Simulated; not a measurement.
# Hybrid functionals on glassy CaAl2Si6O16 (175 atoms), part 2 of 2

Wanted: a ladder of functionals for glassy CaAl2Si6O16 (175 atoms) at one geometry.

Kohn-Sham DFT, PBE, PAW (set soft_2), plane waves.

The cell: 14 Al, 7 Ca, 112 O and 42 Si. The quench rate of 20 K/ps is orders of magnitude faster than experiment. The starting topology of bonds comes from the classical model. Sampling is at Γ alone, for a cell whose shortest periodic width is 13 Å.

So far. Step 8 (Functional B3LYP): Forces differ from the reference by 154 meV/Å r.m.s., 12 % of their size; the pressure by -3.1 GPa and the gap by +1.9 eV. It took 2.2 min and 17 cycles; the reference's time can't be set against it, since the two runs asked for unlike analyses. Step 9 (A repeat): Forces differ from the reference by 0 meV/Å r.m.s., 0 % of their size.

## Step 11: The reference in detail (continued)

Electrostatic potential energy in the bc plane at fractional x = 0.132, with atoms of Al and Ca and O and Si within 0.2 Å of it. With pseudopotentials it is smooth inside the atoms' cores, unlike the true potential.

Ten even steps from '0' (-40 eV) to '9' (11 eV), each cell a mean:
```
9999999999986556545899999999999987799
9999999999998888201699999999999963389
9998889999999999756899999999999987789
9986566899999999999999999999999998889
7765775689999999999999999999999988887
0155665789999999999999999999999998872
1378777557766789999999999899999999984
8889996113300268999999973269999999998
6678998666100168999999861159999999987
0026899998633589999998644589999999862
0015899999963489999998522478999999861
4357999999952279999998645789999999986
8889999999997788999998447999999987898
9998777899998777899999889999999953589
9987555789998775348999999999998644689
9987555689999984027999999997675000379
9755777899999998556799999999885100479
9412799999999986200378899999998656789
9754679999999986000152269999999999999
8610037899999987533675478888999999999
8610027899999988888999998778866899999
4664578999998778899999998888621499997
7899999999976555799999999999965788888
9999999999975775789999999999999988899
```
Columns run along b (13.2 Å; values clipped at the 3rd and 97th percentile), rows up along c (13.2 Å). Atoms in or near the plane, at fractional coordinates: Al at (0.13, 0.79), Ca at (0.02, 0.57), O at (0.47, 0.93), O at (0.01, 0.75), Si at (0.32, 0.65), Si at (0.10, 0.16), Si at (0.48, 0.23).

Mean Löwdin charges: Al +1.36, Ca +1.80, O -0.84, Si +1.76 e (they miss 1.3 % of the electrons, so they add up to more than the cell's charge).

## Step 12: Distances and neighbours

These statistics describe the geometry on which the runs were made.

Density 2.61 g/cm³, 13.20 Å³ an atom.

g(r), total and by pair (bins of 0.2 Å):

```tsv
r (Å)	total	O-O	O-Si	O-Al	O-Ca	Si-Si	Si-Al
1.50	1.52	0.00	4.96	0.00	0.00	0.00	0.00
1.70	3.16	0.00	7.57	8.08	0.00	0.00	0.00
1.90	0.27	0.00	0.06	2.48	0.00	0.00	0.00
2.10	0.00	0.00	0.00	0.00	0.00	0.00	0.00
2.30	0.17	0.03	0.00	0.12	2.80	0.00	0.00
2.50	1.09	2.31	0.00	0.00	2.68	0.00	0.00
2.70	1.53	3.42	0.03	0.24	1.75	0.00	0.21
2.90	0.75	1.38	0.07	0.14	0.28	0.85	1.46
3.10	0.99	0.81	0.34	0.68	0.26	4.31	4.19
3.30	0.77	0.64	0.55	0.96	0.22	1.38	1.61
3.50	0.79	0.55	1.16	0.96	0.76	0.00	0.65
3.70	0.93	0.62	1.56	1.03	0.51	0.15	0.35
3.90	1.23	0.74	1.85	1.69	1.48	0.82	0.72
4.10	1.26	0.83	1.90	1.66	0.98	0.87	1.21
4.30	1.15	0.85	1.48	1.52	1.21	1.13	1.02
4.50	0.90	0.86	0.75	1.17	1.56	1.08	0.62
4.70	1.03	1.18	0.71	1.01	1.63	1.14	1.26
4.90	1.04	1.38	0.64	0.69	1.27	1.13	1.10
5.10	1.16	1.58	0.74	0.85	0.68	1.65	0.90
5.30	1.08	1.33	0.88	0.90	0.88	0.93	1.39
5.50	0.90	0.84	0.94	0.68	0.93	1.03	1.50
5.70	0.91	0.86	0.97	0.95	0.61	0.97	1.01
5.90	0.89	0.78	1.00	0.86	0.77	0.99	1.16
6.10	0.93	0.84	1.11	0.87	0.91	0.59	0.92
6.30	1.03	0.92	1.14	1.42	1.21	0.71	0.51
6.50	0.96	0.85	1.11	1.09	0.81	0.94	0.89
```

Bonds by pair of elements; cutoffs follow the first minimum of g(r), held within bounds set by covalent radii, and pairs that aren't listed don't count as bonded:

```tsv
pair A-B	cutoff (Å)	bonds	mean length (Å)	spread (Å)	shortest (Å)	B about A	A about B
O-Si	2.12	168	1.62	0.053	1.51	1.5	4
O-Al	2.19	56	1.77	0.087	1.62	0.5	4
O-Ca	3.18	42	2.54	0.202	2.26	0.375	6
```

How many atoms have how many bonded neighbours:

```tsv
element	mean	2	3	4	5	6	7
Al	4	0	0	14	0	0	0
Ca	6	0	0	0	2	3	2
O	2.38	70	42	0	0	0	0
Si	4	0	0	42	0	0	0
```

Oxygen atoms by the number of network formers (Si, P, Ge, B, Al, As, Ga) bound to them:

```tsv
network formers bound to O	O atoms	per cent
0	0	0
1	7	6.2
2	98	87.5
3	7	6.2
```

Network units: each former by its oxygen neighbours and how many of them bridge to another former:

```tsv
former	O neighbours	bridging O	atoms
Si	4	3	7
Si	4	4	35
Al	4	4	14
```

Rings of the network by King's shortest-path rule, up to 12 atoms, one path for each pair of neighbours; H, halogens, alkali and alkaline-earth atoms are left out, and the last column divides by all other atoms, bonded or not:

```tsv
ring size (atoms)	rings	per network atom
4	1	0.006
6	3	0.018
8	16	0.095
10	19	0.113
12	36	0.214
```

First main peaks of g(r), for some of the pairs, lie near 2.6 Å (O-O), 1.6 Å (O-Si), 1.7 Å (O-Al), 2.4 Å (O-Ca), 3.1 Å (Si-Si) and 3.1 Å (Si-Al). Counting bonds as in the table, all Al atoms have 4, 43 % of Ca atoms have 6, 62 % of O atoms have 2 and all Si atoms have 4 bonded neighbours. 88 % of the oxygens bridge two formers (Si and Al) and 6 % are non-bridging; 6 % join three. The commonest Si unit has 4 oxygens, 4 of them shared with other formers (35 of 42 atoms). Rings of 12 atoms are the most common (48 % of those counted); sizes run from 4 to 12, where the search stops.

Local excerpt of 9 atoms (numbers count through the whole input) about Si149, picked at random; x, y, z are measured from there.

```tsv
atom	x	y	z	distance (Å)	bonds	Löwdin charge (e)	Fx	Fy	Fz (eV/Å)
Si149	0.00	0.00	0.00	0.00	4	1.72	-2.77	-0.03	1.00
O81	1.12	0.58	0.93	1.57	2	-0.80	-0.57	-1.33	-0.06
O120	-0.88	1.23	-0.43	1.57	2	-0.96	-1.27	0.72	0.25
O28	0.58	-0.92	-1.18	1.60	2	-0.79	-1.08	1.53	-0.17
O130	-0.97	-1.08	0.96	1.74	2	-0.79	1.32	1.05	0.35
O59	-2.33	-1.09	-1.16	2.82	3	-0.85	-0.92	-0.26	0.77
Si136	-1.90	-2.13	0.20	2.86	4	1.75	3.34	1.40	-2.98
Si167	1.62	-1.93	-1.70	3.04	4	1.81	0.29	-2.31	-1.24
Si174	2.37	1.20	1.57	3.09	4	1.77	2.38	4.15	0.23
```

The column of bonds counts only the pairs O-Si within 2.12 Å, O-Al within 2.19 Å, O-Ca within 3.18 Å; other neighbours, such as metal atoms beside each other in a compound, aren't counted, and periodic images can show an atom twice.

## Step 13: Results

```json
{"free energy per atom": "-632.5374 eV/atom", "pressure": "5.842 GPa", "r.m.s. force component": "1.301 eV/Å", "gap (highest filled to lowest empty level)": "3.196 eV", "wall time of the 8 DFT runs": "6.7 min"}
```

In order of size, the gap is 3.03 eV (LDA), 3.14 eV (PBEsol), 3.20 eV (PBE), 3.72 eV (r2SCAN), 4.82 eV (HSE06), 5.12 eV (B3LYP) and 5.58 eV (PBE0). Among the changes of functional, dispersion, potentials or spin set against this reference, functional PBE0 moves the forces most, by 164 meV/Å r.m.s. (13 %). The gap changes by +1.62 eV with HSE06.

Between filled and empty levels lie 3.20 eV (at Γ alone); a semilocal functional tends to put such gaps too low. In a disordered cell it changes from sample to sample, and tail or defect levels can set it. Counting bonds as in the table, all Al atoms have 4, 43 % of Ca atoms have 6, 62 % of O atoms have 2 and all Si atoms have 4 bonded neighbours. 88 % of the oxygens bridge two formers (Si and Al) and 6 % are non-bridging; 6 % join three.

Caveats: The force components of 1.3 eV/Å r.m.s. reflect the temperature of the frame as well as the gap between the generating potential and DFT. The pressure of 5.8 GPa is that of one thermal frame, in which the classical model's bond lengths enter as well as the volume, without the kinetic term.

Calculation beside experiment:

```tsv
quantity	measured	this cell	difference	method of the measurement
nearest Ca–O distance	2.32 Å	2.39 Å	+3.0 %	high-energy XRD, PDF Gaussian fit
number of O about Ca	5.3	6	+13.2 %	high-energy XRD, PDF Gaussian fit
```

The cell differs from the measured distances by up to 3.0 % and neighbour counts by up to 13.2 %. Distances of this cell are positions of the first main peak of g(r), or bond means where the peak is narrow; means over all bonds within a cutoff lie farther out for broad shells. The network comes from the model that made the cell; DFT did not move the atoms, so distances and counts test that model. Our coordination numbers hang on a cutoff, and experiments count neighbours in their own ways.

Wall times in the study that this comes from, which may hold more runs than are used here (SCF and DOS, CaAl2Si6O16, 175 atoms, k-mesh 1×1×1), all on 1 × NVIDIA H100 80GB HBM3 with 6 threads of AMD EPYC 7R13 (Zen 3), shared host:

| level | cutoff | runs | wall time |
| --- | --- | --- | --- |
| PBE | 420 eV | 2 | 4 to 6 s each |
| HSE06 | 420 eV | 1 | 2 min |
| r2SCAN | 500 eV | 1 | 6.2 s |
| LDA | 420 eV | 1 | 4.2 s |
| PBE0 | 420 eV | 1 | 2.2 min |
| PBEsol | 420 eV | 1 | 4.6 s |
| B3LYP | 420 eV | 1 | 2.2 min |

[Logs are printed without paths, hosts, clocks, repeated set-up lines and the standing remarks that a program may print on its own settings, such as how far it seeks lower states.]

[Hosts, paths, dates, database ids (printed as entryN), source tags and the programs' standing remarks are cut or masked in the printed files.]
